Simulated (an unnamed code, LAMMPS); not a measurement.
## Amorphous carbon (208 atoms) in motion

Wanted: a short trajectory of amorphous carbon (208 atoms) with its pair distributions.

Program: the unnamed code. Level of theory: Kohn-Sham DFT, PBE, PAW (set soft_2), plane waves. Results are calculated unless marked as measured.

Most raw output is cut from this account.

**1. The starting structure**

The cell holds 208 atoms: 208 C. Cell: a = 11.642 Å, b = 11.642 Å, c = 11.642 Å, α = 90.0°, β = 90.0°, γ = 90.0°. 208 atoms (208 C) placed at random at 2.63 g/cm³, melted at 6000 K for 10 ps at fixed volume with the Erhart-Albe potential (Erhart and Albe, Phys. Rev. B 71, 035211 (2005)). Quenched from 6000 K to 700 K at 200 K/ps and fixed volume, held 5 ps.

What the set-up can't give: The quench rate of 200 K/ps is many orders above laboratory rates, so the cell is likely richer in defects and strain than a real sample. The network of bonds at the start is that of the classical potential that made the cell. The Brillouin zone is sampled at Γ only, in a cell whose shortest periodic width is 12 Å.

**2. The classical run that made the cell**

A classical potential makes the cell.

This step: classical MD, Erhart-Albe potential (Erhart and Albe, Phys. Rev. B 71, 035211 (2005)) (LAMMPS 22 Jul 2025 - Update 4).

in.lmp reads:

```
# melt-quench of C208
units metal
atom_style atomic
boundary p p p
region box block 0 11.6422 0 11.6422 0 11.6422
create_box 1 box
mass 1 12.0110   # C
create_atoms 1 random 208 80388 NULL overlap 1.41 maxtry 2000
pair_style tersoff
pair_coeff * * SiC_Erhart-Albe.tersoff C
neigh_modify delay 0 every 1 check yes
thermo_style custom step time temp pe press density
thermo_modify norm yes
timestep 0.0005
thermo 100
min_style cg
minimize 1e-4 1e-4 200 2000
reset_timestep 0
velocity all create 6000 80389 mom yes dist gaussian
fix lim all nve/limit 0.05
fix lan all langevin 6000 6000 0.05 80390 zero yes
thermo 500
run 1000 post no
unfix lim
unfix lan
thermo 3333
fix md all nvt temp 6000 6000 0.05
run 20000 post no
unfix md
thermo 5300
fix md all nvt temp 6000 700 0.05
run 53000 post no
unfix md
thermo 5000
fix md all nvt temp 700 700 0.05
run 10000 post no
unfix md
write_dump all custom glass.dump id type xs ys zs modify sort id
```

Started as:

```
> lmp -in in.lmp -log none -nocite
```

**3. Single point at the start**

The forces at the start show how far the geometry lies from a minimum of this functional.

input.yaml reads:

```yaml
crystal:
  lattice:
    - [11.6422, 0.0, 0.0]
    - [0.0, 11.6422, 0.0]
    - [0.0, 0.0, 11.6422]
  atoms:
    - { symbol: C, position: [0.03363, 0.83298, 0.162] }
    - { symbol: C, position: [0.35632, 0.14243, 0.00881] }
    - { symbol: C, position: [0.33911, 0.21688, 0.67737] }
    - { symbol: C, position: [0.93321, 0.08306, 0.2996] }
    - { symbol: C, position: [0.1489, 0.87419, 0.173] }
    - { symbol: C, position: [0.80758, 0.77953, 0.75153] }
    - { symbol: C, position: [0.75794, 0.37604, 0.14225] }
    - { symbol: C, position: [0.85293, 0.34292, 0.40099] }
    - { symbol: C, position: [0.8595, 0.99639, 0.53553] }
    - { symbol: C, position: [0.9565, 0.42123, 0.53722] }
    - { symbol: C, position: [0.65954, 0.04512, 0.9503] }
    - { symbol: C, position: [0.17066, 0.29019, 0.06894] }
    - { symbol: C, position: [0.61387, 0.40298, 0.79852] }
    - { symbol: C, position: [0.39888, 0.8883, 0.43842] }
    - { symbol: C, position: [0.38446, 0.84675, 0.67147] }
    - { symbol: C, position: [0.19163, 0.62596, 0.49154] }
    - { symbol: C, position: [0.0714, 0.82532, 0.44132] }
    - { symbol: C, position: [0.12326, 0.85651, 0.55418] }
    - { symbol: C, position: [0.06647, 0.9211, 0.35668] }
    - { symbol: C, position: [0.40861, 0.42014, 0.74481] }
    - { symbol: C, position: [0.55445, 0.3525, 0.05951] }
    - { symbol: C, position: [0.53145, 0.16903, 0.59879] }
    - { symbol: C, position: [0.5488, 0.51903, 0.38663] }
    - { symbol: C, position: [0.31308, 0.20463, 0.45827] }
    - { symbol: C, position: [0.67336, 0.81773, 0.56922] }
    - { symbol: C, position: [0.58872, 0.63683, 0.40735] }
    - { symbol: C, position: [0.5213, 0.10916, 0.70518] }
    - { symbol: C, position: [0.71789, 0.65423, 0.39481] }
    - { symbol: C, position: [0.12244, 0.81115, 0.76472] }
    - { symbol: C, position: [0.84271, 0.69317, 0.01196] }
    - { symbol: C, position: [0.09691, 0.26364, 0.46854] }
    - { symbol: C, position: [0.90362, 0.97193, 0.79185] }
    [... 170 atom lines left out ...]
    - { symbol: C, position: [0.04969, 0.12415, 0.11388] }
    - { symbol: C, position: [0.30418, 0.02533, 0.82345] }
    - { symbol: C, position: [0.13668, 0.53037, 0.30364] }
    - { symbol: C, position: [0.95393, 0.63967, 0.50828] }
    - { symbol: C, position: [0.47176, 0.55597, 0.87927] }
    - { symbol: C, position: [0.31854, 0.50451, 0.70965] }
kpoints:
  mp_grid: { grid: [1, 1, 1] }
hamiltonian:
  xc: pbe
scf:
  occupations: { method: fermi_dirac, width: 0.025 }
output:
  forces: true
```

Started as:

```
> dft run input.yaml --threads 4 --pin off --max-ram 8192MiB --backend cpu --events-out ev --progress --plain --runs-dir out
```

Wall time 28 s (4 threads of Arm Neoverse V2, shared host); peak memory 2.5 GiB; 1.7 min of CPU time.

The run gave:

| Item | Value |
| --- | --- |
| free energy | -51978.1063 eV |
| free energy per atom | -249.8947 eV/atom |
| SCF cycles | 11 |
| r.m.s. force component | 1.571 eV/Å |
| longest force | 7.087 eV/Å |
| Fermi energy | 9.046 eV |

The r.m.s. force component of 1.6 eV/Å sets the starting point.

Neighbours are counted within 1.85 Å (C-C).

Length of the force by element and coordination:

```
element  coordination  atoms  mean length of the force (eV/Å)  spread  least  most
      C           all    208                             2.46    1.16  0.217  7.09
      C             2      3                             3.02   0.103   2.94  3.16
      C             3    174                             2.54    1.18  0.437  7.09
      C             4     31                             1.97   0.952  0.217  3.82
```

**4. Dynamics started at 300 K**

A Nosé–Hoover thermostat steers the temperature while disturbing the dynamics little. The time step is 1.0 fs.

Changes to input.yaml since step 3:

```diff
@@ -15 +15,8 @@
   forces: true
+md:
+  timestep: 1.0
+  n_steps: 110
+  ensemble: nvt_nose_hoover
+  temperature: 300
+  initial_velocities: maxwell_boltzmann
+  seed: 2856
```

The job ended after 35 min (4 threads; peak memory 2.8 GiB).

The program notes that it switched symmetry off.

The trajectory, sampled:

| time (fs) | T (K) | potential (meV/atom) | conserved (meV/atom) |
| --- | --- | --- | --- |
| 0.0 | 300 | 0.0 | 0.00 |
| 7.0 | 726 | -55.3 | -0.43 |
| 15.0 | 874 | -76.1 | -0.33 |
| 22.0 | 835 | -74.8 | -0.31 |
| 29.0 | 776 | -71.4 | -0.32 |
| 37.0 | 814 | -80.9 | -0.32 |
| 44.0 | 827 | -86.5 | -0.39 |
| 51.0 | 775 | -83.4 | -0.37 |
| 59.0 | 752 | -84.8 | -0.34 |
| 66.0 | 734 | -86.7 | -0.38 |
| 73.0 | 791 | -98.4 | -0.49 |
| 81.0 | 708 | -92.7 | -0.36 |
| 88.0 | 816 | -111.5 | -0.50 |
| 95.0 | 769 | -110.5 | -0.48 |
| 103.0 | 744 | -112.8 | -0.49 |
| 110.0 | 708 | -113.1 | -0.49 |

Mean square displacement from the first frame to the last: C 0.14 Å².

Table of mean square displacement by time lag:

```
time lag (fs)  mean square displacement (Å²)
          1.0                         1.6e-4
          3.0                        0.00141
          5.0                        0.00383
          7.0                        0.00722
         10.0                         0.0135
         12.0                         0.0182
         14.0                         0.0229
         16.0                         0.0275
         19.0                         0.0340
         21.0                         0.0381
         23.0                         0.0421
         25.0                         0.0458
         28.0                         0.0513
         30.0                         0.0548
         32.0                         0.0582
         34.0                         0.0614
         37.0                         0.0657
         39.0                         0.0683
         41.0                         0.0706
         43.0                         0.0727
         46.0                         0.0754
         48.0                         0.0771
         50.0                         0.0787
         52.0                         0.0804
         55.0                         0.0830
```

Over the second half of 110 fs the temperature averages 757 K with swings of 28 K r.m.s. The conserved energy stays within 0.55 meV/atom, peak to peak. The atoms reach a mean square displacement of 0.14 Å² at the end; the farthest move is 1.46 Å. The mean temperature of 757 K lies well off the 300 K of the input, so the thermostat hasn't yet brought the run to equilibrium. The count of bonds goes from 326 in the first frame to 335 in the last, by one set of cutoffs: 5 pairs passed out of them and 14 came within. The run spans 0.11 ps, too short for its means to be equilibrium values.

**5. Distances and neighbours late in the run**

The g(r) is a mean over the second half; what follows it is taken at the last frame.

Bonds before and after, by the cutoffs listed below:

```
pair  bonds before  bonds after  mean before (Å)  mean after (Å)  spread before (Å)  spread after (Å)
 C-C           326          335            1.503           1.502              0.059             0.089
```

Density 2.63 g/cm³, 7.587 Å³ an atom.

Mean of 15 frames. Pair distribution function in bins of 0.2 Å:

| r (Å) | total |
| --- | --- |
| 1.20 | 0.03 |
| 1.40 | 2.45 |
| 1.60 | 1.76 |
| 1.80 | 0.11 |
| 2.00 | 0.05 |
| 2.20 | 0.21 |
| 2.40 | 1.34 |
| 2.60 | 1.77 |
| 2.80 | 1.05 |
| 3.00 | 0.96 |
| 3.20 | 0.95 |
| 3.40 | 0.98 |
| 3.60 | 1.03 |
| 3.80 | 1.15 |
| 4.00 | 0.96 |
| 4.20 | 0.91 |
| 4.40 | 0.95 |
| 4.60 | 0.99 |
| 4.80 | 1.04 |
| 5.00 | 1.01 |
| 5.20 | 0.98 |
| 5.40 | 0.98 |
| 5.60 | 0.99 |

Bonds by pair of elements; cutoffs follow the first minimum of g(r), held within bounds set by covalent radii, and pairs that aren't listed don't count as bonded:

```
pair A-B  cutoff (Å)  bonds  mean length (Å)  spread (Å)  shortest (Å)  B about A  A about B
     C-C        1.85    335             1.50       0.089          1.31       3.22       3.22
```

How many atoms have how many bonded neighbours:

```csv
element,mean,2,3,4
C,3.22,1,160,47
```

Bond angles (no mean is given where the spread exceeds 20°):

```
angle  count  mean (°)  spread (°)
C-C-C    763       115        12.2
```

Bond length by coordination (bonds to H left out):

```
element  coordination  atoms  mean bond length (Å)
      C             2      1                  1.36
      C             3    160                  1.48
      C             4     47                  1.56
```

Rings of the network by King's shortest-path rule, up to 12 atoms, one path for each pair of neighbours; H, halogens, alkali and alkaline-earth atoms are left out, and the last column divides by all other atoms, bonded or not:

```csv
ring size (atoms),rings,per network atom
3,2,0.01
4,2,0.01
5,18,0.087
6,25,0.12
7,37,0.178
8,37,0.178
9,48,0.231
10,25,0.12
11,10,0.048
12,1,0.005
```

With the cutoffs above, 77 % of C atoms have 3 bonded neighbours. The C-C-C angle averages 115° with a spread of 12°. Read as hybridisation, 23 % of the carbon is sp3 and 77 % sp2. Bonds at C atoms with 3 neighbours average 1.48 Å, against 1.56 Å at those with 4. Rings of 9 atoms are the most common (23 % of those counted); sizes run from 3 to 12, where the search stops.

[end of part 1 of 2]

[Logs are printed without paths, hosts, clocks, repeated set-up lines and the standing remarks that a program may print on its own settings, such as how far it seeks lower states.]

[Hosts, paths, dates, database ids (printed as entryN), source tags and the programs' standing remarks are cut or masked in the printed files.]
